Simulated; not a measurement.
# Residual resistivity of an alloy: Ru(0001) with 2 layers of random Ru-Cu, 2x2, part 2 of 2

How strongly does chemical disorder scatter in Ru(0001) with 2 layers of random Ru-Cu, 2x2?

unnamed code; plane-wave DFT, PBE, PAW files; ballistic transport by layer matching (Landauer), zero bias; PAW set soft_1.

So far. Step 3 (With 6 alloy layers): Over the solved energies the transmission per spin lies between 0.845 and 0.981, out of 5.46 channels of the lead on average (up to 5.94).

## 4. With 10 alloy layers

In 10 layers a share of 0.75 of the sites is given to Cu at random. A fresh draw is used; the growth of the resistance with length is what counts.

System of this step: Ru(0001) with 10 layers of random Ru-Cu, 2x2. The cell holds 80 atoms: 50 Ru and 30 Cu. Its edges and angles: a = 5.412 Å, b = 5.412 Å, c = 42.819 Å, α = 90.0°, β = 90.0°, γ = 120.0°. It derives from Ru. Regions: lead, 40 atoms (40 Ru); scattering region, 40 atoms (30 Cu and 10 Ru). The structure is stacked along c, and the current runs across the ab planes.

Contents of input.yaml:

```yaml
crystal:
  lattice:
    - [5.4116, 0.0, 0.0]
    - [-2.7058, 4.6865830751, 0.0]
    - [0.0, 0.0, 42.819]
  atoms:
    - { symbol: Ru, position: [0.1666666667, 0.3333333333, 0.025] }
    - { symbol: Ru, position: [0.1666666667, 0.8333333333, 0.025] }
    - { symbol: Ru, position: [0.6666666667, 0.3333333333, 0.025] }
    - { symbol: Ru, position: [0.6666666667, 0.8333333333, 0.025] }
    - { symbol: Ru, position: [0.3333333333, 0.1666666667, 0.075] }
    - { symbol: Ru, position: [0.3333333333, 0.6666666667, 0.075] }
    - { symbol: Ru, position: [0.8333333333, 0.1666666667, 0.075] }
    - { symbol: Ru, position: [0.8333333333, 0.6666666667, 0.075] }
    - { symbol: Ru, position: [0.1666666667, 0.3333333333, 0.125] }
    - { symbol: Ru, position: [0.1666666667, 0.8333333333, 0.125] }
    - { symbol: Ru, position: [0.6666666667, 0.3333333333, 0.125] }
    - { symbol: Ru, position: [0.6666666667, 0.8333333333, 0.125] }
    - { symbol: Ru, position: [0.3333333333, 0.1666666667, 0.175] }
    - { symbol: Ru, position: [0.3333333333, 0.6666666667, 0.175] }
    - { symbol: Ru, position: [0.8333333333, 0.1666666667, 0.175] }
    - { symbol: Ru, position: [0.8333333333, 0.6666666667, 0.175] }
    - { symbol: Ru, position: [0.1666666667, 0.3333333333, 0.225] }
    - { symbol: Ru, position: [0.1666666667, 0.8333333333, 0.225] }
    - { symbol: Ru, position: [0.6666666667, 0.3333333333, 0.225] }
    - { symbol: Ru, position: [0.6666666667, 0.8333333333, 0.225] }
    - { symbol: Cu, position: [0.3333333333, 0.1666666667, 0.275] }
    - { symbol: Cu, position: [0.3333333333, 0.6666666667, 0.275] }
    - { symbol: Cu, position: [0.8333333333, 0.1666666667, 0.275] }
    - { symbol: Cu, position: [0.8333333333, 0.6666666667, 0.275] }
    - { symbol: Cu, position: [0.1666666667, 0.3333333333, 0.325] }
    - { symbol: Cu, position: [0.1666666667, 0.8333333333, 0.325] }
    - { symbol: Cu, position: [0.6666666667, 0.3333333333, 0.325] }
    - { symbol: Ru, position: [0.6666666667, 0.8333333333, 0.325] }
    - { symbol: Cu, position: [0.3333333333, 0.1666666667, 0.375] }
    - { symbol: Ru, position: [0.3333333333, 0.6666666667, 0.375] }
    - { symbol: Cu, position: [0.8333333333, 0.1666666667, 0.375] }
    - { symbol: Cu, position: [0.8333333333, 0.6666666667, 0.375] }
    - { symbol: Cu, position: [0.1666666667, 0.3333333333, 0.425] }
    - { symbol: Cu, position: [0.1666666667, 0.8333333333, 0.425] }
    - { symbol: Cu, position: [0.6666666667, 0.3333333333, 0.425] }
    - { symbol: Cu, position: [0.6666666667, 0.8333333333, 0.425] }
    - { symbol: Cu, position: [0.3333333333, 0.1666666667, 0.475] }
    - { symbol: Cu, position: [0.3333333333, 0.6666666667, 0.475] }
    - { symbol: Ru, position: [0.8333333333, 0.1666666667, 0.475] }
    - { symbol: Cu, position: [0.8333333333, 0.6666666667, 0.475] }
    - { symbol: Cu, position: [0.1666666667, 0.3333333333, 0.525] }
    - { symbol: Cu, position: [0.1666666667, 0.8333333333, 0.525] }
    - { symbol: Cu, position: [0.6666666667, 0.3333333333, 0.525] }
    - { symbol: Ru, position: [0.6666666667, 0.8333333333, 0.525] }
    - { symbol: Ru, position: [0.3333333333, 0.1666666667, 0.575] }
    - { symbol: Ru, position: [0.3333333333, 0.6666666667, 0.575] }
    - { symbol: Cu, position: [0.8333333333, 0.1666666667, 0.575] }
    - { symbol: Cu, position: [0.8333333333, 0.6666666667, 0.575] }
    - { symbol: Ru, position: [0.1666666667, 0.3333333333, 0.625] }
    - { symbol: Cu, position: [0.1666666667, 0.8333333333, 0.625] }
    - { symbol: Cu, position: [0.6666666667, 0.3333333333, 0.625] }
    - { symbol: Cu, position: [0.6666666667, 0.8333333333, 0.625] }
    - { symbol: Cu, position: [0.3333333333, 0.1666666667, 0.675] }
    - { symbol: Cu, position: [0.3333333333, 0.6666666667, 0.675] }
    - { symbol: Cu, position: [0.8333333333, 0.1666666667, 0.675] }
    - { symbol: Cu, position: [0.8333333333, 0.6666666667, 0.675] }
    - { symbol: Ru, position: [0.1666666667, 0.3333333333, 0.725] }
    - { symbol: Ru, position: [0.1666666667, 0.8333333333, 0.725] }
    - { symbol: Ru, position: [0.6666666667, 0.3333333333, 0.725] }
    - { symbol: Cu, position: [0.6666666667, 0.8333333333, 0.725] }
    - { symbol: Ru, position: [0.3333333333, 0.1666666667, 0.775] }
    - { symbol: Ru, position: [0.3333333333, 0.6666666667, 0.775] }
    - { symbol: Ru, position: [0.8333333333, 0.1666666667, 0.775] }
    - { symbol: Ru, position: [0.8333333333, 0.6666666667, 0.775] }
    - { symbol: Ru, position: [0.1666666667, 0.3333333333, 0.825] }
    - { symbol: Ru, position: [0.1666666667, 0.8333333333, 0.825] }
    - { symbol: Ru, position: [0.6666666667, 0.3333333333, 0.825] }
    - { symbol: Ru, position: [0.6666666667, 0.8333333333, 0.825] }
    - { symbol: Ru, position: [0.3333333333, 0.1666666667, 0.875] }
    - { symbol: Ru, position: [0.3333333333, 0.6666666667, 0.875] }
    - { symbol: Ru, position: [0.8333333333, 0.1666666667, 0.875] }
    - { symbol: Ru, position: [0.8333333333, 0.6666666667, 0.875] }
    - { symbol: Ru, position: [0.1666666667, 0.3333333333, 0.925] }
    - { symbol: Ru, position: [0.1666666667, 0.8333333333, 0.925] }
    - { symbol: Ru, position: [0.6666666667, 0.3333333333, 0.925] }
    - { symbol: Ru, position: [0.6666666667, 0.8333333333, 0.925] }
    - { symbol: Ru, position: [0.3333333333, 0.1666666667, 0.975] }
    - { symbol: Ru, position: [0.3333333333, 0.6666666667, 0.975] }
    - { symbol: Ru, position: [0.8333333333, 0.1666666667, 0.975] }
    - { symbol: Ru, position: [0.8333333333, 0.6666666667, 0.975] }
kpoints:
  mp_grid: { grid: [5, 5, 1] }
hamiltonian:
  xc: pbe
  pseudopotentials: { kind: paw, paw: { folder: soft_1 } }
scf:
  occupations: { method: fermi_dirac, width: 0.1 }
output:
  transmission:
    leads: [[0, 8]]
    kmesh: [10, 10]
    e_range: [-0.05, 0.05]
    de: 0.05
  write_potential: true
  write_density: true
  volumetric_format: npy
```

Launch:

```
> dft run input.yaml --threads 4 --pin off --max-ram 15360MiB --backend cpu --events-out ev --progress --plain --runs-dir out
```

Numbers of over 12 decimals in the logs are rounded to 6 here.

The log of the run:

```text
[...]
Crystal: 80 atoms, lattice volume = 1085.972 Å³
Basis set: ecut = 420 eV, 21185 PW (Γ)
Bands: 822, of which v1, the nominal top of the filled ones, is band 685 counted from 1 (684 counted from 0)
Symmetry: 1 space group operations
[...]
k-points: 13 of 25 (time reversal used)
[...]
SCF iter   1: F=—  HF=-492736.755647 eV  |F-HF|=—  |Δ(HF+E_count)|=         —  Δρ=1.48e-1  dr2=1.83e3  ethr=3.10e-3  ⟨swp⟩=5.0  Hψ=31752  notcnv=0  defer=126
[...]
SCF iter  17: F=-492683.137464 eV  HF=-492683.137464 eV  |F-HF|=8.47e-8  |Δ(HF+E_count)|=   2.38e-8  Δρ=1.05e-6  dr2=8.29e-8  ethr=7.30e-12  ⟨swp⟩=1.0  Hψ=28963  notcnv=0
SCF 1 converged in 17 iterations: F = -492683.137464 eV  dr2 = 8.29e-8
[...]
transmission: 397 of 3952 steps passed
transmission: 792 of 3952 steps passed
[...]
transmission: 3952 of 3952 steps passed
SCF converged after 17 iterations
Free energy (F): -492683.137464 eV
[...]
Internal energy: -492680.762002 eV  (E = F + TS)
E sigma→0 (E₀):  -492681.949733 eV
Entropy (-TS):   -2.375462 eV (-29.693 meV/atom)
Fermi energy:    19.633835 eV
[...]
--- Band table (eV; the first three rows and the last of 13) ---
  k-point 0: bands = [... 681 lower, 20.1414, 20.1834, 20.2100, 20.2210, 20.2611, 20.3119, 20.3239, 20.3345, ... 133 higher]
  k-point 1: bands = [... 681 lower, 19.7977, 19.8066, 19.8363, 19.8481, 19.9154, 19.9331, 19.9955, 20.0160, ... 133 higher]
  k-point 2: bands = [... 681 lower, 19.3638, 19.3991, 19.4221, 19.4591, 19.4798, 19.5236, 19.5566, 19.5860, ... 133 higher]
  k-point 12: bands = [... 681 lower, 19.5144, 19.5353, 19.5704, 19.6110, 19.6398, 19.6641, 19.6802, 19.7011, ... 133 higher]
--- Transmission ---
  basis      : 223 plane waves across, 76 finite elements along
  points     : 52, standing for a mesh of 10 x 10
[...]
channels       : 5.280000e0 a spin
[...]
junction   : crystal 0 to crystal 0, 0.70 to 39.24 Å
    transmission   : 6.997858e-1 a spin
[...]
```

Elapsed: 17 min, on 4 threads of Intel Xeon Platinum 8375C at 2.90GHz (Ice Lake), shared host; peak memory 9.2 GiB; 64 min of CPU time.

This step gave:

| Property | Result |
| --- | --- |
| free energy | -492683.1375 eV |
| energy at zero smearing | -492681.9497 eV |
| Fermi energy | 19.63 eV |
| transmission per spin nearest the Fermi level | 0.6998 |
| step of the lead's potential | 17.1 meV |

Per spin. Transmission, zone mean against energy, zero at the Fermi level:

```tsv
energy (eV)	transmission, zone mean
-0.0500	0.672
0.0000	0.700
0.0500	0.683
```

Over the solved energies the transmission per spin lies between 0.672 and 0.700, out of 5.48 channels of the lead on average (up to 6).

## 5. Resistance against length

This step: plane-wave DFT, PBE, PAW files; ballistic transport by layer matching (Landauer), zero bias; residual resistivity from the slope of the area resistance, atoms on the host's lattice; PAW set soft_1.

This step gave:

| Quantity | Value |
| --- | --- |
| resistivity | 179.4 µΩ cm |
| intercept | 0.4277 fΩ m² |
| scatter about the fit | 0.1245 fΩ m² |

Resistance, by row:

```tsv
run	length (Å)	T	channels N	RA (fΩ m²)
n2	4.282	1.915	5.44	1.108
n6	12.85	0.9331	5.46	2.908
n10	21.41	0.6851	5.48	4.181
```

The area resistance by length of the alloy:

```tsv
length of the alloy (Å)	area resistance (fΩ m²)
4.28	1.11
12.85	2.91
21.41	4.18
```

The area resistance goes from 1.1 to 4.2 fΩ m² between 4.3 and 21.4 Å, a slope of 179 µΩ cm.

By hand from the end points: (4.181 − 1.108) fΩ m² / (21.41 − 4.28) Å = 179 µΩ cm, since 1 fΩ m² per Å is 1000 µΩ cm.

## 6. Summary of results

```
resistivity from the slope  : 179 µΩ cm
area resistance over 4.28 Å : 1.11 fΩ m²
area resistance over 12.8 Å : 2.91 fΩ m²
area resistance over 21.4 Å : 4.18 fΩ m²
```

The slope gives 179 µΩ cm. The points scatter by 0.12 fΩ m² about the line, with one random draw a length in a 2x2 cell, so the slope is a rough value. Read with a model of isotropic scattering on a spherical Fermi surface and the lead's 1.7×10¹⁵ S/m², this slope means a mean free path near 2.5 Å (a rough figure, since the alloy's own channel count differs); over these lengths the model's slope is within 3 % of its bulk resistivity, though a free path of a few ångströms strains the picture. The atoms sit on the host's lattice, so scattering by size misfit is left out. With 75 % of Cu, whose own structure is another, this is a hypothetical phase. A lead's potential steps by up to 32 meV from period to period, which the log calls too much, so longer leads could move the result.

[Logs are printed without paths, hosts, clocks, repeated set-up lines and the standing remarks that a program may print on its own settings, such as how far it seeks lower states.]

[Hosts, paths, dates, database ids (printed as entryN), source tags and the programs' standing remarks are cut or masked in the printed files.]
